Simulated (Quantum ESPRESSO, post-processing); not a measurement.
# 2H-WTe2, 2 layers, AA' stacking against a metal electrode: a series in the charge of the slab, part 3 of 3

Aim: how the results for 2H-WTe2, 2 layers, AA' stacking against a metal electrode change with the charge of the slab.

Quantum ESPRESSO 7.5; plane-wave DFT, PBE, GBRV ultrasoft pseudopotentials.

So far. Step 4 (Self-consistent run, 1 ×10¹³ e/cm²): Inside the slab this potential holds the local part of the pseudopotentials, which can be repulsive at the nuclei; only its value in the vacuum has a meaning of its own. Step 5 (Ground state, -1.5 ×10¹³ e/cm²): Inside the slab this potential holds the local part of the pseudopotentials, which can be repulsive at the nuclei; only its value in the vacuum has a meaning of its own.

### Step 6. Self-consistent run, -3 ×10¹³ e/cm²

m0.esm.in reads:

```
&control
  prefix = 'm0.esm'
  outdir = './out'
  pseudo_dir = './pseudo'
  calculation = 'scf'
  tprnfor = .true.
/
&system
  ibrav = 0
  nat = 6
  ntyp = 2
  ecutwfc = 40
  ecutrho = 200
  occupations = 'smearing'
  smearing = 'fd'
  degauss = 0.004
  assume_isolated = 'esm'
  esm_bc = 'bc3'
  tot_charge = -0.03274
/
&electrons
  conv_thr = 1e-08
  mixing_beta = 0.4
  electron_maxstep = 120
  mixing_mode = 'plain'
  startingpot = 'file'
/
ATOMIC_SPECIES
  Te  127.6000  te_pbe_v1.uspp.F.UPF
  W   183.8400  w_pbe_v1.2.uspp.F.UPF
CELL_PARAMETERS angstrom
  3.52059431700000 0.00000000000000 0.00000000000000
  -1.76029715800000 3.04892411500000 0.00000000000000
  0.00000000000000 0.00000000000000 27.16726368800000
ATOMIC_POSITIONS crystal
  Te  0.333333333300 0.666666666700 -0.120781302546
  W   0.000000000000 0.000000000000 -0.053507256146
  Te  0.333333333300 0.666666666700 0.013838720554
  Te  0.000000000000 0.000000000000 0.133397307554
  W   0.333333333300 0.666666666700 0.200743284254
  Te  0.000000000000 0.000000000000 0.268017330654
K_POINTS automatic
  24 24 1 0 0 0
```

Run with:

```console
> cp -r out/m1.esm.save out/m0.esm.save
> OMP_NUM_THREADS=1 mpirun -n 4 pw.x -nk 4 -in m0.esm.in > m0.esm.out
```

The program printed:

```text
[banner, memory and clock lines left out]
Program PWSCF v.7.5 starts
[...]
Message from routine setup:
[...]
number of electrons       =        52.03
     number of Kohn-Sham states=           31
     kinetic-energy cutoff     =      40.0000  Ry
     charge density cutoff     =     200.0000  Ry
[...]
number of k points=    61  Fermi-Dirac smearing, width (Ry)=  0.0040
[...]
Dense  grid:    93729 G-vectors     FFT dimensions: (  30,  30, 240)
[...]
The initial density is read from file :
[...]
negative rho (up, down):  1.345E-01 0.000E+00
     Starting wfcs are   42 randomized atomic wfcs
[...]
negative rho (up, down):  1.344E-01 0.000E+00
[...]
estimated scf accuracy    <       0.07858401 Ry
[...]
negative rho (up, down):  1.344E-01 0.000E+00
[...]
estimated scf accuracy    <      66.88055219 Ry
[...]
negative rho (up, down):  1.345E-01 0.000E+00
[...]
estimated scf accuracy    <       0.31214838 Ry
[...]
negative rho (up, down):  1.345E-01 0.000E+00
[...]
estimated scf accuracy    <       0.01554098 Ry
[...]
negative rho (up, down):  1.345E-01 0.000E+00
[...]
estimated scf accuracy    <       0.01517650 Ry
[...]
negative rho (up, down):  1.344E-01 0.000E+00
[...]
estimated scf accuracy    <       0.01339382 Ry
[...]
negative rho (up, down):  1.344E-01 0.000E+00
[...]
estimated scf accuracy    <       0.00971105 Ry
[...]
negative rho (up, down):  1.344E-01 0.000E+00
[...]
estimated scf accuracy    <       0.00799925 Ry
[...]
negative rho (up, down):  1.344E-01 0.000E+00
[...]
estimated scf accuracy    <       0.00677717 Ry
[...]
negative rho (up, down):  1.344E-01 0.000E+00
[...]
estimated scf accuracy    <       0.00595094 Ry
[...]
negative rho (up, down):  1.344E-01 0.000E+00
[...]
estimated scf accuracy    <       0.00412464 Ry
[...]
negative rho (up, down):  1.344E-01 0.000E+00
[...]
estimated scf accuracy    <       0.00095294 Ry
[...]
negative rho (up, down):  1.344E-01 0.000E+00
[...]
estimated scf accuracy    <       0.00232158 Ry
[...]
negative rho (up, down):  1.344E-01 0.000E+00
[...]
estimated scf accuracy    <       0.00239988 Ry
[...]
negative rho (up, down):  1.344E-01 0.000E+00
[...]
estimated scf accuracy    <       0.00221786 Ry
[...]
negative rho (up, down):  1.344E-01 0.000E+00
[...]
estimated scf accuracy    <       0.00217173 Ry
[...]
negative rho (up, down):  1.344E-01 0.000E+00
[...]
estimated scf accuracy    <       0.00196962 Ry
[...]
negative rho (up, down):  1.344E-01 0.000E+00
[...]
estimated scf accuracy    <       0.00128185 Ry
[...]
negative rho (up, down):  1.344E-01 0.000E+00
[...]
estimated scf accuracy    <       0.00095375 Ry
[...]
negative rho (up, down):  1.344E-01 0.000E+00
[...]
estimated scf accuracy    <       0.00047339 Ry
[...]
negative rho (up, down):  1.344E-01 0.000E+00
[...]
estimated scf accuracy    <       0.00056325 Ry
[...]
negative rho (up, down):  1.344E-01 0.000E+00
[...]
estimated scf accuracy    <       0.00007809 Ry
[...]
negative rho (up, down):  1.344E-01 0.000E+00
[...]
estimated scf accuracy    <       0.00001314 Ry
[...]
negative rho (up, down):  1.344E-01 0.000E+00
[...]
estimated scf accuracy    <       0.00000334 Ry
[...]
negative rho (up, down):  1.344E-01 0.000E+00
[...]
estimated scf accuracy    <       0.00000254 Ry
[...]
negative rho (up, down):  1.344E-01 0.000E+00
[...]
estimated scf accuracy    <       0.00000076 Ry
[...]
negative rho (up, down):  1.344E-01 0.000E+00
[...]
estimated scf accuracy    <       0.00000153 Ry
[...]
negative rho (up, down):  1.344E-01 0.000E+00
[...]
estimated scf accuracy    <       0.00000026 Ry
[...]
negative rho (up, down):  1.344E-01 0.000E+00
[...]
estimated scf accuracy    <       0.00000010 Ry
[...]
negative rho (up, down):  1.344E-01 0.000E+00
[...]
estimated scf accuracy    <       0.00000004 Ry
[...]
negative rho (up, down):  1.344E-01 0.000E+00
[...]
the Fermi energy is    -0.9109 ev
!    total energy              =    -424.28474841 Ry
     estimated scf accuracy    <          7.6E-09 Ry
     smearing contrib. (-TS)   =      -0.00039526 Ry
     internal energy E=F+TS    =    -424.28435315 Ry
[...]
one-electron contribution =  -31805.01982984 Ry
     hartree contribution      =   15898.85634666 Ry
     xc contribution           =    -140.42240369 Ry
     ewald contribution        =   15622.30153373 Ry
     convergence has been achieved in  31 iterations
     negative rho (up, down):  1.344E-01 0.000E+00
[...]
Total force =     0.009419     Total SCF correction =     0.000465
[...]
```

Wall time 8.1 min (4 MPI ranks of Arm Neoverse V1, shared host); peak memory 1.2 GiB.

This step gave:

| Quantity | Value |
| --- | --- |
| Fermi energy | -0.9109 eV |
| vacuum line at the lower end of the cell, over the Fermi level | 3.724 eV |
| slope of the potential above | -0.5505 eV/Å |
| vacuum line at the upper end of the cell, over the Fermi level | 0.9112 eV |

Inside the slab this potential holds the local part of the pseudopotentials, which can be repulsive at the nuclei; only its value in the vacuum has a meaning of its own.

### Step 7. The series side by side

The series in one table:

```csv
the charge of the slab (positive: electrons removed),electrode's level over the Fermi level (eV),far face's level over the Fermi level (eV),field in the gap (eV/Å)
-3 ×10¹³ e/cm²,0.9112,3.724,-0.5505
-1.5 ×10¹³ e/cm²,2.303,3.733,-0.2752
0 ×10¹³ e/cm²,4.086,4.086,3.117e-05
1 ×10¹³ e/cm²,5.402,4.441,0.1835
2 ×10¹³ e/cm²,6.38,4.462,0.3672
3 ×10¹³ e/cm²,7.341,4.471,0.5506
4.5 ×10¹³ e/cm²,8.779,4.481,0.826
6 ×10¹³ e/cm²,10.21,4.485,1.101
7 ×10¹³ e/cm²,11.17,4.48,1.285
8 ×10¹³ e/cm²,12.13,4.481,1.468
```

### Step 8. By hand

Last interval: C = Δσ/ΔV = 0.00102 e/Å² / 0.960 V × 1602 = 1.70 µF/cm².

### Step 9. Outcome

* mean capacitance at positive charge: 1.63 μF/cm²
* effective gap ε₀/C: 5.44 Å
* top atoms to electrode: 6.30 Å

What this shows: The series holds 10 members; mean capacitance at positive charge: 1.63 μF/cm²; effective gap ε₀/C: 5.44 Å; top atoms to electrode: 6.30 Å (PBE, GBRV ultrasoft). Interval by interval C lies between 1.24 and 1.76 µF/cm², least between 0 and 1×10¹³ e/cm², where the slab has few states at the Fermi level. The far face's level moves by 0.76 eV over the series, so the slab's own states take part of the voltage. The labels count charge on the starting cell; on the relaxed cell the densities are 1.016 times as large. Vacuum fills the gap; ions don't answer the charge; added electrons can spill towards the electrode at the most negative charges.

[Logs are printed without paths, hosts, clocks, repeated set-up lines and the standing remarks that a program may print on its own settings, such as how far it seeks lower states.]

[Hosts, paths, dates, database ids (printed as entryN), source tags and the programs' standing remarks are cut or masked in the printed files.]

[Maps of the electrostatic potential energy from the unnamed code leave out the sawtooth potential of an applied field or a dipole correction, so their vacuum need not be flat; planar profiles and work functions include it.]
